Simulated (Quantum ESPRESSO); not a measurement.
# InGa3N4 (ordered alloy, x = 0.75, cubic ordering, run in its primitive cell, cell built by hand): band edges, effective masses and transport, part 4 of 7

Aim: where do the bands of InGa3N4 (ordered alloy, x = 0.75, cubic ordering, run in its primitive cell, cell built by hand) have their extrema, how heavy are electrons and holes, and what Seebeck coefficient follows?

Quantum ESPRESSO 7.5; DFT PBEsol, scalar-relativistic, plane waves, GBRV ultrasoft pseudopotentials.

So far, gap on the ground-state mesh (eV): step 2 (a first look on a coarse mesh) 0.923; step 3 (relaxing the structure) 0.994. The relaxed cell has a = 4.614 Å (conventional setting).

The structure was built from a prototype and need not be the compound's stable phase.

### 5. Bands over the whole zone

A mesh of 12×12×12 points at fixed density shows where the extrema lie and feeds the interpolation.

File nscf.in:

```
&control
  verbosity = 'high'
   calculation = 'nscf'
   prefix = 'x'
   outdir = './tmp'
   pseudo_dir = './pseudo'
/
&system
  nbnd = 59
   ibrav = 0
   nat = 8
   ntyp = 3
   ecutwfc = 45.0
   ecutrho = 270.0
   occupations = 'fixed'
/
&electrons
  diago_full_acc = .true.
  diago_thr_init = 1.0d-9
   conv_thr = 1.0d-12
   mixing_beta = 0.7
   electron_maxstep = 100
/
ATOMIC_SPECIES
 Ga     69.7230  Ga.upf
 In    114.8180  In.upf
 N      14.0070  N.upf
CELL_PARAMETERS angstrom
     4.613844276    0.000000000    0.000000000
     0.000000000    4.613844276    0.000000000
     0.000000000    0.000000000    4.613844276
ATOMIC_POSITIONS crystal
 Ga     0.000000000   0.000000000   0.500000000
 Ga     0.000000000   0.500000000   0.000000000
 Ga     0.500000000   0.000000000   0.000000000
 In     0.500000000   0.500000000   0.500000000
 N      0.235964474   0.235964474   0.764035526
 N      0.235964474   0.764035526   0.235964474
 N      0.764035526   0.235964474   0.235964474
 N      0.764035526   0.764035526   0.764035526
K_POINTS automatic
 12 12 12 0 0 0
```

Run with:

```
OMP_NUM_THREADS=1 mpirun -n 4 pw.x -nk 4 -in nscf.in > nscf.out
```

The program printed:

```text
[banner, memory and clock lines left out]
Program PWSCF v.7.5

     Atomic positions and unit cell read from directory:
     ./tmp/x.save/

     Message from routine setup:
     using ibrav=0 with symmetry is DISCOURAGED, use correct ibrav instead

     G-vector sticks info

     bravais-lattice index     =            0
     lattice parameter (alat)  =       8.7189  a.u.
     unit-cell volume          =     662.8044 (a.u.)^3
     number of atoms/cell      =            8
     number of atomic types    =            3
     number of electrons       =        90.00
     number of Kohn-Sham states=           59
     kinetic-energy cutoff     =      45.0000  Ry
     charge density cutoff     =     270.0000  Ry
     Exchange-correlation= SLA  PW   PSX  PSC
                           (   1   4  10   8   0   0   0)

     celldm(1)=   8.718902  celldm(2)=   0.000000  celldm(3)=   0.000000
     celldm(4)=   0.000000  celldm(5)=   0.000000  celldm(6)=   0.000000

     crystal axes: (cart. coord. in units of alat)
               a(1) = (   1.000000   0.000000   0.000000 )
               a(2) = (   0.000000   1.000000   0.000000 )
               a(3) = (   0.000000   0.000000   1.000000 )

     reciprocal axes: (cart. coord. in units 2 pi/alat)
               b(1) = (  1.000000  0.000000  0.000000 )
               b(2) = (  0.000000  1.000000  0.000000 )
               b(3) = (  0.000000  0.000000  1.000000 )

     PseudoPot. # 1 for Ga read from file:
     ./pseudo/Ga.upf
     Pseudo is Ultrasoft + core correction, Zval = 19.0
     Using radial grid of  871 points,  6 beta functions with:
                l(1) =   0
                l(2) =   0
                l(3) =   1
                l(4) =   1
                l(5) =   2
                l(6) =   2
     Q(r) pseudized with  8 coefficients,  rinner =    1.250   1.250   1.250
                                                       1.250   1.250

     PseudoPot. # 2 for In read from file:
     ./pseudo/In.upf
     Pseudo is Ultrasoft + core correction, Zval = 13.0
     Using radial grid of  889 points,  6 beta functions with:
                l(1) =   0
                l(2) =   0
                l(3) =   1
                l(4) =   1
                l(5) =   2
                l(6) =   2
     Q(r) pseudized with  6 coefficients,  rinner =    1.400   1.400   1.400
                                                       1.400   1.400

     PseudoPot. # 3 for N  read from file:
     ./pseudo/N.upf
     Pseudo is Ultrasoft + core correction, Zval =  5.0
     Using radial grid of  729 points,  4 beta functions with:
                l(1) =   0
                l(2) =   0
                l(3) =   1
                l(4) =   1
     Q(r) pseudized with  8 coefficients,  rinner =    0.900   0.900   0.900

     atomic species   valence    mass     pseudopotential
     Ga               19.00    69.72300     Ga( 1.00)
     In               13.00   114.81800     In( 1.00)
     N                 5.00    14.00700     N ( 1.00)

     24 Sym. Ops. (no inversion) found

   Cartesian axes

     site n.     atom                  positions (alat units)
         1        Ga     tau(   1) = (   0.0000000   0.0000000   0.5000000  )
         2        Ga     tau(   2) = (   0.0000000   0.5000000   0.0000000  )
         3        Ga     tau(   3) = (   0.5000000   0.0000000   0.0000000  )
         4        In     tau(   4) = (   0.5000000   0.5000000   0.5000000  )
         5        N      tau(   5) = (   0.2359645   0.2359645   0.7640355  )
         6        N      tau(   6) = (   0.2359645   0.7640355   0.2359645  )
         7        N      tau(   7) = (   0.7640355   0.2359645   0.2359645  )
         8        N      tau(   8) = (   0.7640355   0.7640355   0.7640355  )

   Crystallographic axes

     site n.     atom                  positions (cryst. coord.)
         1        Ga     tau(   1) = (  0.0000000  0.0000000  0.5000000  )
         2        Ga     tau(   2) = (  0.0000000  0.5000000  0.0000000  )
         3        Ga     tau(   3) = (  0.5000000  0.0000000  0.0000000  )
         4        In     tau(   4) = (  0.5000000  0.5000000  0.5000000  )
         5        N      tau(   5) = (  0.2359645  0.2359645  0.7640355  )
         6        N      tau(   6) = (  0.2359645  0.7640355  0.2359645  )
         7        N      tau(   7) = (  0.7640355  0.2359645  0.2359645  )
         8        N      tau(   8) = (  0.7640355  0.7640355  0.7640355  )

     number of k points=    84
                       cart. coord. in units 2pi/alat
        k(    1) = (   0.0000000   0.0000000   0.0000000), wk =   0.0011574
        k(    2) = (   0.0000000   0.0000000   0.0833333), wk =   0.0069444
        k(    3) = (   0.0000000   0.0000000   0.1666667), wk =   0.0069444
        k(    4) = (   0.0000000   0.0000000   0.2500000), wk =   0.0069444
        k(    5) = (   0.0000000   0.0000000   0.3333333), wk =   0.0069444
        k(    6) = (   0.0000000   0.0000000   0.4166667), wk =   0.0069444
        [...]

                       cryst. coord.
        k(    1) = (   0.0000000   0.0000000   0.0000000), wk =   0.0011574
        k(    2) = (   0.0000000   0.0000000   0.0833333), wk =   0.0069444
        k(    3) = (   0.0000000   0.0000000   0.1666667), wk =   0.0069444
        k(    4) = (   0.0000000   0.0000000   0.2500000), wk =   0.0069444
        k(    5) = (   0.0000000   0.0000000   0.3333333), wk =   0.0069444
        k(    6) = (   0.0000000   0.0000000   0.4166667), wk =   0.0069444
        [...]

     Dense  grid:    49509 G-vectors     FFT dimensions: (  45,  45,  45)

     Smooth grid:    27081 G-vectors     FFT dimensions: (  40,  40,  40)

     Dynamical RAM for                 wfc:       3.04 MB

     Dynamical RAM for     wfc (w. buffer):       3.04 MB

     Dynamical RAM for           str. fact:       2.27 MB

     Dynamical RAM for           local pot:       0.00 MB

     Dynamical RAM for          nlocal pot:       5.36 MB

     Dynamical RAM for                qrad:       3.96 MB

     Dynamical RAM for          rho,v,vnew:       4.35 MB

     Dynamical RAM for           G-vectors:       3.04 MB

     Dynamical RAM for          h,s,v(r/c):       0.64 MB

     Dynamical RAM for          <psi|beta>:       0.09 MB

     Dynamical RAM for                 psi:       6.08 MB

     Dynamical RAM for                hpsi:       6.08 MB

     Dynamical RAM for                spsi:       6.08 MB

     Dynamical RAM for      wfcinit/wfcrot:       6.16 MB

     Dynamical RAM for           addusdens:      36.45 MB

     The potential is recalculated from file :
     ./tmp/x.save/charge-density

     Starting wfcs are   61 randomized atomic wfcs

     Band Structure Calculation
     Davidson diagonalization with overlap

     Computing kpt #:     1  of    21 on this pool

     Computing kpt #:     2  of    21 on this pool

     Computing kpt #:     3  of    21 on this pool

     Computing kpt #:     4  of    21 on this pool

     Computing kpt #:     5  of    21 on this pool

     Computing kpt #:     6  of    21 on this pool

     Computing kpt #:     7  of    21 on this pool

     Computing kpt #:     8  of    21 on this pool

     Computing kpt #:     9  of    21 on this pool

     Computing kpt #:    10  of    21 on this pool

     Computing kpt #:    11  of    21 on this pool

     Computing kpt #:    12  of    21 on this pool

     Computing kpt #:    13  of    21 on this pool

     Computing kpt #:    14  of    21 on this pool

     Computing kpt #:    15  of    21 on this pool

     Computing kpt #:    16  of    21 on this pool

     Computing kpt #:    17  of    21 on this pool

     Computing kpt #:    18  of    21 on this pool

     Computing kpt #:    19  of    21 on this pool

     Computing kpt #:    20  of    21 on this pool

     Computing kpt #:    21  of    21 on this pool

     ethr =  1.00E-09,  avg # of iterations = 33.5

     End of band structure calculation

          k = 0.0000 0.0000 0.0000 (  3407 PWs)   bands (ev):

   -82.0891 -82.0891 -82.0891 -82.0888 -82.0888 -82.0888 -82.0436 -82.0436
   -82.0436  -5.1270  -4.3373  -4.3373  -4.3373  -2.9440  -2.9440  -2.9440
    -2.8611  -2.8611  -2.8388  -2.6831  -2.6831  -2.6831  -2.6194  -2.6194
    -2.6133  -2.4830  -2.4830  -2.4830  -2.3544  -2.3544  -0.7476  -0.7476
    -0.7476   4.3236   4.3236   5.1274   7.7043   7.7043   7.7043   8.0079
     8.0079   8.0079  10.5051  10.5051  10.5051  11.4992  13.7292  13.7292
    13.7292  16.6809  17.0646  17.0646  20.5843  20.5843  20.5843  20.9675
    20.9675  22.4606  23.4140

          k = 0.0000 0.0000 0.0833 (  3371 PWs)   bands (ev):

   -82.0889 -82.0889 -82.0889 -82.0887 -82.0887 -82.0884 -82.0435 -82.0435
   -82.0433  -5.1051  -4.3397  -4.3367  -4.3367  -2.9394  -2.9394  -2.9377
    -2.8574  -2.8571  -2.8346  -2.6903  -2.6903  -2.6828  -2.6221  -2.6184
    -2.6151  -2.4935  -2.4935  -2.4818  -2.3569  -2.3560  -0.8329  -0.7258
    -0.7258   4.3356   4.4072   5.1799   7.6597   7.6733   7.6733   7.9351
     8.0017   8.0017  10.1771  10.4634  10.4634  11.8420  13.7748  13.8673
    13.8673  16.7508  17.1153  17.1555  20.3861  20.6278  20.6278  20.9403
    20.9427  22.4487  23.2440

          k = 0.0000 0.0000 0.1667 (  3367 PWs)   bands (ev):

   -82.0890 -82.0890 -82.0887 -82.0886 -82.0886 -82.0886 -82.0434 -82.0434
   -82.0433  -5.0425  -4.3480  -4.3353  -4.3353  -2.9260  -2.9260  -2.9180
[...]
20.8609  22.4048  22.7306

          k = 0.0000 0.0000 0.2500 (  3415 PWs)   bands (ev):

[...]
14.8344  17.0342  17.6183  17.7703  19.3070  20.7024  20.7364  20.9292
    20.9292  21.9901  21.9901

     [... levels at further points cut ...]
          k =-0.5000-0.5000-0.5000 (  3328 PWs)   bands (ev):

   -82.0886 -82.0886 -82.0886 -82.0885 -82.0885 -82.0885 -82.0433 -82.0432
   -82.0432  -4.5174  -4.5174  -4.5174  -4.2915  -2.8847  -2.8847  -2.8847
    -2.8692  -2.8692  -2.7935  -2.7935  -2.7935  -2.6347  -2.6347  -2.6347
    -2.5196  -2.5196  -2.5196  -2.3193  -2.3193  -1.4764  -1.0528  -1.0528
    -1.0528   3.5667   3.5667   3.5667   4.0653   9.2158   9.2158   9.4030
     9.4030   9.4030   9.9508   9.9508   9.9508  14.4416  14.4416  14.4416
    14.8183  18.4731  18.4731  18.4731  19.0643  19.9189  19.9189  19.9189
    21.0550  21.0550  21.1188

     highest occupied, lowest unoccupied level (ev):    10.5051   11.4992

     XML data file, pseudopotentials, collected wavefunctions
```

The job ended after 61 s (4 MPI ranks of Arm Neoverse V2, shared host; peak memory 0.09 GiB).

This step gave:

```
gap on the band mesh : 0.9941 eV
```

(Continued in part 5 of 7.)

[Launcher and loader lines and one remark on files are left out of these logs.]

[Logs are printed without paths, hosts, clocks, repeated set-up lines and the standing remarks that a program may print on its own settings, such as how far it seeks lower states.]

[Hosts, paths, dates, database ids (printed as entryN), source tags and the programs' standing remarks are cut or masked in the printed files.]
